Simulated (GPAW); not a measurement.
# Ti2COS MXene monolayer: dipole along the normal against field, fitted and tested on a withheld row

System: Ti2COS MXene monolayer, 1 S, 2 Ti, 1 C and 1 O in the cell. Cell as run: a = 3.094, b = 3.094, c = 19.012 Å, angles 90.0, 90.0, 120.0°, 5 atoms. From the study “Screening of a field by Ti2COS MXene monolayer”.

Method: GPAW, PAW setups; layer in a repeated cell with vacuum, relaxation of atoms and in-plane cell; induced dipole against applied field (GPAW 26.7.0). Settings shared by all rows: cutoff 500 eV. The relaxation of atoms and cell ran in a fully periodic cell without the dipole layer, so the atoms of this polar layer felt a small spurious field. The runs had no spin polarisation, so a magnetic state, which thin layers of d-metal atoms can have, wasn't tested. The layer's cell and atoms come from the relaxation; spin-orbit coupling and temperature are left out.

Computed values, one withheld:

| field (V/Å) | dipole along the normal (e·Å) |
| --- | --- |
| -0.2 | -0.0423 |
| -0.1 | -0.0124 |
| -0.05 | 0.0026 |
| 0 | 0.0172 |
| 0.05 | 0.0325 |
| 0.1 | ? |
| 0.2 | 0.0774 |
| 0.3 | 0.1074 |

Fit the rows given and predict the dipole along the normal at field = 0.1 V/Å.

**Law.** In a weak field the induced dipole is proportional to the field, so the points should lie on a straight line whose intercept is the permanent dipole. In symbols, p = c0 + c1 F, with dipole along the normal in e·Å.

**Fit.** Least squares on 7 rows: the means are 0.0285714 for F and 0.0260571 for the value; the sums about the means are Sxx = 0.179286 and Sxy = 0.0536836. So c1 = Sxy/Sxx = 0.29943 and c0 = 0.0260571 − c1 × 0.0285714 = 0.017502.

| field (V/Å) | computed | fit | computed − fit |
| --- | --- | --- | --- |
| -0.2 | -0.0423 | -0.04238 | 0.00008 |
| -0.1 | -0.0124 | -0.01244 | 0.00004 |
| -0.05 | 0.0026 | 0.00253 | 0.00007 |
| 0 | 0.0172 | 0.01750 | -0.00030 |
| 0.05 | 0.0325 | 0.03247 | 0.00003 |
| 0.2 | 0.0774 | 0.07739 | 0.00001 |
| 0.3 | 0.1074 | 0.10733 | 0.00007 |

The slope, 0.299 e Å²/V, is the response of the cell; times 14.40 eV Å it is a polarisability volume α of 4.31 Å³. Over the cell's area of 8.289 Å², 4πα/A = 6.54 Å, which in a slab model is d (1 − 1/ε).

**Prediction.** At field = 0.1 V/Å the law predicts 0.04745 e·Å. The computed value is 0.0475 e·Å, within one unit of its last digit of the prediction. The row lies between fitted rows, so this is an interpolation. The miss is of the size of the rounding of the printed values.

Measured cost of this study's runs, whether or not they are used above (GPAW, whole script, PBE, Ti2CSO, 5 atoms, k-mesh 12×12, cutoff 500 eV): 8 runs, 72 s to 3.3 min each, on 1 thread of Arm Neoverse V1, shared host.

[Hosts, paths, dates, database ids (printed as entryN), source tags and the programs' standing remarks are cut or masked in the printed files.]
